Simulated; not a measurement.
# (CaO)2(NaF)2 [001] superlattice, started as rocksalt type: phonon inputs changed

Aim: a phonon run on (CaO)2(NaF)2 [001] superlattice, started as rocksalt type at the usual settings, then tests of other inputs against it.

Main program and level: unnamed code; DFT PBEsol, scalar-relativistic, plane waves, PAW.

The structure was built from a prototype and need not be the compound's stable phase.

### 1. The structure

The structure is tetragonal, space group P4/nmm (No. 129). Conventional cell: a = 3.334 Å, b = 3.334 Å, c = 9.436 Å, α = 90.00°, β = 90.00°, γ = 90.00°. Nearest to Ca lie 5 O at 2.35 to 2.36 Å and 1 F at 2.39 Å. Nearest to F lie 5 Na at 2.31 to 2.36 Å and 1 Ca at 2.39 Å. Na has 5 F at 2.31 to 2.36 Å and 1 O at 2.38 Å nearest. O has 5 Ca at 2.35 to 2.36 Å and 1 Na at 2.38 Å nearest. Farther neighbours and most contacts between anions are not listed.

### 2. Modes at Γ

The cell comes from relaxations at this level that are not shown. The zone centre is the only wavevector solved here; it holds the modes that light can see, as far as symmetry allows. The response to a homogeneous field gives the Born charges and the dielectric tensor, and its change with displacement the Raman tensors.

File input.yaml:

```yaml
crystal:
  lattice:
    - [2.3573129767, 2.3573129767, 0.0]
    - [-2.3573129767, 2.3573129767, 0.0]
    - [0.0, 0.0, 9.4357373777]
  atoms:
    - { symbol: Ca, position: [0.0, 0.0, -0.0003448902] }
    - { symbol: Ca, position: [0.5, 0.5, 0.2503448902] }
    - { symbol: F, position: [0.5, 0.5, 0.5039318005] }
    - { symbol: F, position: [0.0, 0.0, 0.7460681995] }
    - { symbol: Na, position: [0.0, 0.0, 0.5014037179] }
    - { symbol: Na, position: [0.5, 0.5, 0.7485962821] }
    - { symbol: O, position: [0.5, 0.5, 0.0009710894] }
    - { symbol: O, position: [0.0, 0.0, 0.2490289106] }
kpoints:
  mp_grid: { grid: [8, 8, 2] }
hamiltonian:
  xc: pbesol
scf:
  occupations: { method: fixed }
output:
  eigenvalues: true
phonons:
  method: dfpt
  dielectric: true
  rigid_motions: translations
  raman: true
```

The run is started by

```bash
$ dft run input.yaml --threads 8 --pin off --max-ram 14336MiB --backend cpu --events-out ev --progress --plain --runs-dir out
```

Numbers of over 12 decimals in the logs are rounded to 6 here.

Output:

```text
Engine: dft, x86_64-unknown-linux-gnu
Pseudopotentials: kind: paw
Pseudopotential: Ca, paw, valence charge 10, recommended cutoff 420 eV (normal), Ca.paw
Pseudopotential: F, paw, valence charge 7, recommended cutoff 420 eV (normal), F.paw
Pseudopotential: Na, paw, valence charge 9, recommended cutoff 420 eV (normal), Na.paw
Pseudopotential: O, paw, valence charge 6, recommended cutoff 420 eV (normal), O.paw
Functional definition: PBEsol
  exchange = pbesol_x
  correlation = pbesol_c
Crystal: 8 atoms, lattice volume = 104.867 Å³
Basis set: ecut = 420 eV, 2063 PW (Γ), exchange–correlation on 48×48×128 points (8 copies of the dense FFT grid, shifted against one another)
Bands: 40, of which v1, the nominal top of the filled ones, is band 32 counted from 1 (31 counted from 0)
Symmetry: 16 space group operations
k-points: 42 of 128 (irreducible under 2 space group operations, time reversal used)
Non-local potential: Ca, projectors of the file, l = 0: 3, l = 1: 2, l = 2: 2
Non-local potential: F, projectors of the file, l = 0: 2, l = 1: 2, l = 2: 1
Non-local potential: Na, projectors of the file, l = 0: 3, l = 1: 2, l = 2: 1
Non-local potential: O, projectors of the file, l = 0: 2, l = 1: 2, l = 2: 1
PAW form: soft (Blöchl's): semilocal exchange-correlation on the pseudo side does not see the compensation charge
PAW frozen core: Ca, regenerated for the run's functional, and the local potential with it (the file was generated under x = pbe(κ = 0.804, μ = 0.219515), c = pbe(β = 0.066725))
PAW frozen core: F, regenerated for the run's functional, and the local potential with it (the file was generated under x = pbe(κ = 0.804, μ = 0.219515), c = pbe(β = 0.066725))
PAW frozen core: Na, regenerated for the run's functional, and the local potential with it (the file was generated under x = pbe(κ = 0.804, μ = 0.219515), c = pbe(β = 0.066725))
PAW frozen core: O, regenerated for the run's functional, and the local potential with it (the file was generated under x = pbe(κ = 0.804, μ = 0.219515), c = pbe(β = 0.066725))
PAW one-centre angular grid: Ca, 110 points (default); XC on 64 Gauss nodes
PAW one-centre angular grid: F, 110 points (default); XC on 64 Gauss nodes
PAW one-centre angular grid: Na, 110 points (default); XC on 64 Gauss nodes
PAW one-centre angular grid: O, 110 points (default); XC on 64 Gauss nodes
Initial density: superposition of atomic densities (neutral atoms: chi_scale 0, normalization atom), corrected by the library's trained network
Initial wavefunctions: pseudopotential atomic-orbital guess
Functional: x = pbesol(κ = 0.804, μ = 0.123457), c = pbesol(β = 0.046)
SCF iter   1: F=—  HF=-9273.900315 eV  |F-HF|=—  |Δ(HF+E_count)|=         —  Δρ=1.34e-2  dr2=1.49e-1  ethr=1.77e-3  ⟨swp⟩=4.9  Hψ=6571  notcnv=0  defer=223
preconditioner: auto → Resta (q_TF=auto, 2.513 Å⁻¹)  ε∞=3.0  [insulator: Δε(μ)=3.369 eV  Ē_g=19.334 eV  n_scr=26 (ndim 8)  ℏωp=27.1 eV  f_vac=0.046  ε∞_Penn≈3.0]
SCF iter   2: F=—  HF=-9273.862207 eV  |F-HF|=—  |Δ(HF+E_count)|=   3.81e-2  Δρ=4.02e-3  dr2=1.07e-2  ethr=2.33e-4  ⟨swp⟩=2.0  Hψ=2688  notcnv=0  defer=250
SCF iter   3: F=—  HF=-9273.859695 eV  |F-HF|=—  |Δ(HF+E_count)|=   2.51e-3  Δρ=1.09e-3  dr2=1.35e-3  ethr=1.68e-5  ⟨swp⟩=2.0  Hψ=2251  notcnv=0  defer=252
SCF iter   4: F=—  HF=-9273.859551 eV  |F-HF|=—  |Δ(HF+E_count)|=   1.44e-4  Δρ=5.40e-4  dr2=2.90e-4  ethr=2.12e-6  ⟨swp⟩=2.9  Hψ=2823  notcnv=0  defer=252
SCF iter   5: F=—  HF=-9273.859513 eV  |F-HF|=—  |Δ(HF+E_count)|=   3.72e-5  Δρ=1.52e-4  dr2=2.47e-5  ethr=4.53e-7  ⟨swp⟩=2.0  Hψ=2091  notcnv=0  defer=227
SCF iter   6: F=—  HF=-9273.859521 eV  |F-HF|=—  |Δ(HF+E_count)|=   7.42e-6  Δρ=4.36e-5  dr2=1.94e-6  ethr=3.85e-8  ⟨swp⟩=2.0  Hψ=2042  notcnv=0  defer=142
SCF iter   7: F=—  HF=-9273.859519 eV  |F-HF|=—  |Δ(HF+E_count)|=   1.41e-6  Δρ=8.41e-6  dr2=6.60e-8  ethr=3.03e-9  ⟨swp⟩=2.0  Hψ=2221  notcnv=0  defer=111
SCF iter   8: F=—  HF=-9273.859519 eV  |F-HF|=—  |Δ(HF+E_count)|=   5.17e-8  Δρ=1.75e-6  dr2=2.99e-9  ethr=1.03e-10  ⟨swp⟩=2.0  Hψ=2655  notcnv=0  defer=111
SCF iter   9: F=—  HF=-9273.859519 eV  |F-HF|=—  |Δ(HF+E_count)|=   1.88e-9  Δρ=4.42e-7  dr2=1.61e-10  ethr=4.67e-12  ⟨swp⟩=2.0  Hψ=2730  notcnv=0  defer=111
SCF iter  10: F=-9273.859519 eV  HF=-9273.859519 eV  |F-HF|=5.46e-12  |Δ(HF+E_count)|=  5.46e-11  Δρ=8.06e-8  dr2=6.20e-12  ethr=1.00e-12  ⟨swp⟩=14.0  Hψ=11080  notcnv=0
SCF 1 converged in 10 iterations: F = -9273.859519 eV  dr2 = 6.20e-12
  greatest PAW one-centre occupation: 0.999 electrons in one spin orbital (limit 2), on the Na atom at site 5 (counted from 0), in its partial waves of l = 0
DFPT response loops at Γ: preconditioner auto → Resta (q_TF=auto, 2.513 Å⁻¹)  ε∞=4.2 (no band partly filled); β = 1.00, the filter's whole step (`scf.mixing.beta` (0.50) is not read by the response loops at its default; to damp them type it under 1.00, their step now; it binds the ground state too); Broyden in place of MSR1
── the response to a field inside a basis, on 8×8×4 k-points: an SCF that follows is theirs, and a resumed run solves both again ──
Bands: 33, of which v1, the nominal top of the filled ones, is band 32 counted from 1 (31 counted from 0)
k-points: 20 of 256
Initial density: handed on by an earlier stage of this run
Initial wavefunctions: pseudopotential atomic-orbital guess (no wavefunctions were taken with the density)
Eigensolver: Dense (20 Hₖ)
SCF iter   1: F=—  HF=-9273.759982 eV  |F-HF|=—  |Δ(HF+E_count)|=         —  Δρ=4.99e-4  dr2=7.43e-5  ethr=1.00e-1
preconditioner: auto → Resta (q_TF=auto, 2.513 Å⁻¹)  ε∞=3.4  [insulator: Δε(μ)=3.762 eV  Ē_g=17.642 eV  n_scr=26 (ndim 8)  ℏωp=27.1 eV  f_vac=0.042  ε∞_Penn≈3.4]
SCF iter   2: F=—  HF=-9273.760005 eV  |F-HF|=—  |Δ(HF+E_count)|=   2.34e-5  Δρ=1.93e-4  dr2=2.02e-5  ethr=1.16e-7
SCF iter   3: F=—  HF=-9273.760015 eV  |F-HF|=—  |Δ(HF+E_count)|=   1.01e-5  Δρ=1.09e-4  dr2=4.25e-6  ethr=3.16e-8
SCF iter   4: F=—  HF=-9273.760019 eV  |F-HF|=—  |Δ(HF+E_count)|=   3.97e-6  Δρ=3.01e-5  dr2=7.06e-7  ethr=6.65e-9
SCF iter   5: F=—  HF=-9273.760019 eV  |F-HF|=—  |Δ(HF+E_count)|=   1.51e-7  Δρ=6.60e-6  dr2=2.37e-8  ethr=1.10e-9
SCF iter   6: F=—  HF=-9273.760019 eV  |F-HF|=—  |Δ(HF+E_count)|=   3.39e-8  Δρ=9.44e-7  dr2=8.60e-10  ethr=3.70e-11
SCF iter   7: F=-9273.760019 eV  HF=-9273.760019 eV  |F-HF|=2.00e-11  |Δ(HF+E_count)|=   1.10e-9  Δρ=1.64e-7  dr2=3.08e-11  ethr=1.34e-12
SCF 1 converged in 7 iterations: F = -9273.760019 eV  dr2 = 3.08e-11
[...]
ASR residual per site (eV/Å²): 3.39e-4 3.39e-4 1.37e-4 1.37e-4 3.62e-4 3.62e-4 3.03e-4 3.03e-4
  Γ frequencies (cm⁻¹): 0.00 0.00 0.00 117.33 117.33 120.85 120.85 177.96 177.96 207.06 214.51 214.51 218.71 222.73 222.73 252.09 275.00 298.64 298.64 307.66 307.66 319.58 420.20 440.98
  ε∞ (high-frequency dielectric tensor):
        2.939060    -0.000000    -0.000000
       -0.000000     2.939060     0.000000
       -0.000000     0.000000     2.574808
  ε⁰ (static dielectric tensor: ions relaxed, cell fixed):
       10.597818    -0.000000     0.000000
       -0.000000    10.597818     0.000000
        0.000000     0.000000     7.733765
  ε⁰ − ε∞ (ionic part):
        7.658758    -0.000000     0.000000
       -0.000000     7.658758     0.000000
        0.000000     0.000000     5.158957
  softest optical mode at Γ: 117.33 cm⁻¹; the repairs (sum rule, projections) moved no ω² at Γ by more than (2.76 cm⁻¹)²
  Born effective charges Z* (e; rows j = field, columns β = displacement):
    site 0:
         2.40969   -0.00000   -0.00000
         0.00000    2.40969    0.00000
        -0.00000    0.00000    1.71676
    site 1:
         2.40969   -0.00000   -0.00000
         0.00000    2.40969    0.00000
        -0.00000    0.00000    1.71676
    site 2:
        -1.01546   -0.00000   -0.00000
         0.00000   -1.01546    0.00000
         0.00000   -0.00000   -1.48602
    site 3:
        -1.01546   -0.00000    0.00000
         0.00000   -1.01546   -0.00000
         0.00000    0.00000   -1.48602
    site 4:
         1.01395   -0.00000   -0.00000
        -0.00000    1.01395    0.00000
        -0.00000    0.00000    1.23820
    site 5:
         1.01395   -0.00000   -0.00000
         0.00000    1.01395    0.00000
        -0.00000    0.00000    1.23820
    site 6:
        -2.40818    0.00000    0.00000
        -0.00000   -2.40818   -0.00000
         0.00000   -0.00000   -1.46894
    site 7:
        -2.40818    0.00000    0.00000
        -0.00000   -2.40818   -0.00000
         0.00000   -0.00000   -1.46894
  Z* charge neutrality: 1.036e-2 e pre-enforcement
  solved inside a basis spanned on kpoints, on 8×8×4 k-points: ε∞ is read to err by 8.5e-3, Z* by 1.2e-2 e (field_mesh: kpoints solves on kpoints); Z* is corrected for what the basis lacks
  Raman tensors (in the event stream and the table raman_tensors.tsv): an entry may err by 5.9e-2 Å², one of the second-order susceptibility by 6.3e-19 pm/V (basis, points and sum rule); their sum over the sites missed zero by 2.220e-16 Å² ahead of its enforcement
  optical modes at Γ without the LO–TO term, one row a degenerate level:
      ω (cm⁻¹)  modes    IR ((D/Å)²/amu)  static Raman (Å⁴/amu)  depolarisation
        117.33      2             0.0539                 0.0000               —
        120.85      2             0.0000                 0.1190           0.750
        177.96      2             0.0000                 0.0415           0.750
        207.06      1             0.1884                 0.0000               —
        214.51      2            11.6354                 0.0000               —
        218.71      1             0.0000                 3.8051           0.027
        222.73      2             0.0000                 0.2932           0.750
        252.09      1            14.8560                 0.0000               —
        275.00      1             0.0000                 1.3777           0.124
        298.64      2            44.2675                 0.0000               —
        307.66      2             0.0000                 0.0019           0.750
        319.58      1             0.0000                 1.9822           0.034
        420.20      1             0.0000                 3.8940           0.463
        440.98      1             3.0121                 0.0000               —
  optical modes at Γ + LO–TO along q̂ = [1.0000, 0.0000, 0.0000]:
      ω (cm⁻¹)  modes    IR ((D/Å)²/amu)  static Raman (Å⁴/amu)  depolarisation
        117.33      1             0.0269                 0.0000               —
        117.51      1             0.0015                 0.0000               —
        120.85      2             0.0000                 0.1190           0.750
        177.96      2             0.0000                 0.0415           0.750
        207.06      1             0.1884                 0.0000               —
        214.51      1             5.8177                 0.0000               —
        218.71      1             0.0000                 3.8051           0.027
        222.73      2             0.0000                 0.2932           0.750
        231.53      1             0.1765                 0.0000               —
        252.09      1            14.8560                 0.0000               —
        275.00      1             0.0000                 1.3777           0.124
        298.64      1            22.1337                 0.0000               —
        307.66      2             0.0000                 0.0019           0.750
        319.58      1             0.0000                 1.9822           0.034
        420.20      1             0.0000                 3.8940           0.463
        440.98      1             3.0121                 0.0000               —
        524.56      1            27.8004                 0.0000               —
  optical modes at Γ + LO–TO along q̂ = [0.0000, 1.0000, 0.0000]:
      ω (cm⁻¹)  modes    IR ((D/Å)²/amu)  static Raman (Å⁴/amu)  depolarisation
        117.33      1             0.0269                 0.0000               —
        117.51      1             0.0015                 0.0000               —
        120.85      2             0.0000                 0.1190           0.750
        177.96      2             0.0000                 0.0415           0.750
        207.06      1             0.1884                 0.0000               —
        214.51      1             5.8177                 0.0000               —
        218.71      1             0.0000                 3.8051           0.027
        222.73      2             0.0000                 0.2932           0.750
        231.53      1             0.1765                 0.0000               —
        252.09      1            14.8560                 0.0000               —
        275.00      1             0.0000                 1.3777           0.124
        298.64      1            22.1337                 0.0000               —
        307.66      2             0.0000                 0.0019           0.750
        319.58      1             0.0000                 1.9822           0.034
        420.20      1             0.0000                 3.8940           0.463
        440.98      1             3.0121                 0.0000               —
        524.56      1            27.8004                 0.0000               —
  optical modes at Γ + LO–TO along q̂ = [0.0000, 0.0000, 1.0000]:
      ω (cm⁻¹)  modes    IR ((D/Å)²/amu)  static Raman (Å⁴/amu)  depolarisation
        117.33      2             0.0539                 0.0000               —
        120.85      2             0.0000                 0.1190           0.750
        177.96      2             0.0000                 0.0415           0.750
        207.58      1             0.0039                 0.0000               —
        214.51      2            11.6354                 0.0000               —
        218.71      1             0.0000                 3.8051           0.027
        222.73      2             0.0000                 0.2932           0.750
        275.00      1             0.0000                 1.3777           0.124
        298.64      2            44.2675                 0.0000               —
        307.66      2             0.0000                 0.0019           0.750
        319.58      1             0.0000                 1.9822           0.034
        379.56      1             4.5845                 0.0000               —
        420.20      1             0.0000                 3.8940           0.463
        506.32      1            13.4681                 0.0000               —
[key lines of the parts left out:]
SCF converged after 10 iterations
Free energy (F): -9273.859519 eV
Fermi energy:    5.969085 eV
```

Run time: 52 s. Hardware: 8 threads of Intel Xeon 6975P-C (Granite Rapids), shared host; peak memory 2.9 GiB; 5.8 min of CPU time.

In the SCF lines HF is the Harris–Foulkes energy and dr2 the Hartree energy of the density residual, in eV; the loop may stop once dr2 is under the threshold and the program's other checks hold. Hψ counts applications of the Hamiltonian.

A gap read on the k-mesh alone can miss the band edges.

This step gave:

```yaml
gap_on_the_k_mesh: 3.473 eV
volume_per_atom: 13.11 Å³
sum_rule_residual_before_enforcement: 3.62e-4 eV/Å²
miss_of_the_charge_sum_rule: 0.01036 e
estimated_error_of_the_dielectric_tensor: 0.008496
estimated_error_of_the_born_charges: 0.01243 e
point_group: 4/mmm
highest_optical_mode_at_the_zone_centre_no_lo_to_term: 441.0 cm⁻¹
lowest_optical_zone_centre_mode: 117.3 cm⁻¹
mean_high_frequency_dielectric_constant: 2.818
largest_born_charge_third_of_the_trace: 2.179 e
mean_static_dielectric_constant: 9.643
top_of_the_zone_centre_spectrum_with_the_field: 524.6 cm⁻¹
```

Without the LO-TO term. Patterns of degenerate modes are one choice out of their space. The modes at Γ (shares of kinetic energy by element, %):

| mode | frequency (cm⁻¹) | symmetry | Ca % | F % | Na % | O % |
| --- | --- | --- | --- | --- | --- | --- |
| 1 | 0.0 | acoustic | 41 | 19 | 23 | 16 |
| 2 | 0.0 | acoustic | 41 | 19 | 23 | 16 |
| 3 | 0.0 | acoustic | 41 | 19 | 23 | 16 |
| 4 | 117.3 | Eu | 33 | 24 | 33 | 10 |
| 5 | 117.3 | Eu | 33 | 24 | 33 | 10 |
| 6 | 120.8 | Eg | 12 | 33 | 50 | 4 |
| 7 | 120.8 | Eg | 12 | 33 | 50 | 4 |
| 8 | 178.0 | Eg | 68 | 6 | 11 | 15 |
| 9 | 178.0 | Eg | 68 | 6 | 11 | 15 |
| 10 | 207.1 | A2u | 34 | 24 | 33 | 9 |
| 11 | 214.5 | Eu | 0 | 56 | 44 | 0 |
| 12 | 214.5 | Eu | 0 | 56 | 44 | 0 |
| 13 | 218.7 | A1g | 24 | 22 | 47 | 7 |
| 14 | 222.7 | Eg | 0 | 61 | 39 | 0 |
| 15 | 222.7 | Eg | 0 | 61 | 39 | 0 |
| 16 | 252.1 | A2u | 4 | 47 | 38 | 10 |
| 17 | 275.0 | A1g | 49 | 3 | 46 | 3 |
| 18 | 298.6 | Eu | 26 | 0 | 0 | 74 |
| 19 | 298.6 | Eu | 26 | 0 | 0 | 74 |
| 20 | 307.7 | Eg | 19 | 0 | 0 | 80 |
| 21 | 307.7 | Eg | 19 | 0 | 0 | 80 |
| 22 | 319.6 | A1g | 7 | 67 | 4 | 22 |
| 23 | 420.2 | A1g | 20 | 8 | 4 | 68 |
| 24 | 441.0 | A2u | 21 | 10 | 5 | 64 |

Displacements in mode 4 (117.3 cm⁻¹), the largest set to 1:
```
Ca1  0.76  0.00  0.00
Ca2  0.76  0.00  0.00
F3  -0.94  0.00  0.00
F4  -0.94  0.00  0.00
Na5 -1.00  0.01  0.00
Na6 -1.00  0.01  0.00
O7   0.65  0.00  0.00
O8   0.65  0.00  0.00
```

Displacements in mode 23 (420.2 cm⁻¹), the largest set to 1:
```
Ca1  0.00  0.00  0.34
Ca2  0.00  0.00 -0.34
F3   0.00  0.00  0.32
F4   0.00  0.00 -0.32
Na5  0.00  0.00 -0.20
Na6  0.00  0.00  0.20
O7   0.00  0.00 -1.00
O8   0.00  0.00  1.00
```

Before it was imposed, the acoustic sum rule was missed by 3.6e-4 eV/Å² and the charge sum rule by 0.010 e. Small misses are needed for a sound result but don't prove that mesh and cutoff are converged. The lowest optical mode is real, 117 cm⁻¹.

[end of part 1 of 2]

[Logs are printed without paths, hosts, clocks, repeated set-up lines and the standing remarks that a program may print on its own settings, such as how far it seeks lower states.]

[Hosts, paths, dates, database ids (printed as entryN), source tags and the programs' standing remarks are cut or masked in the printed files.]
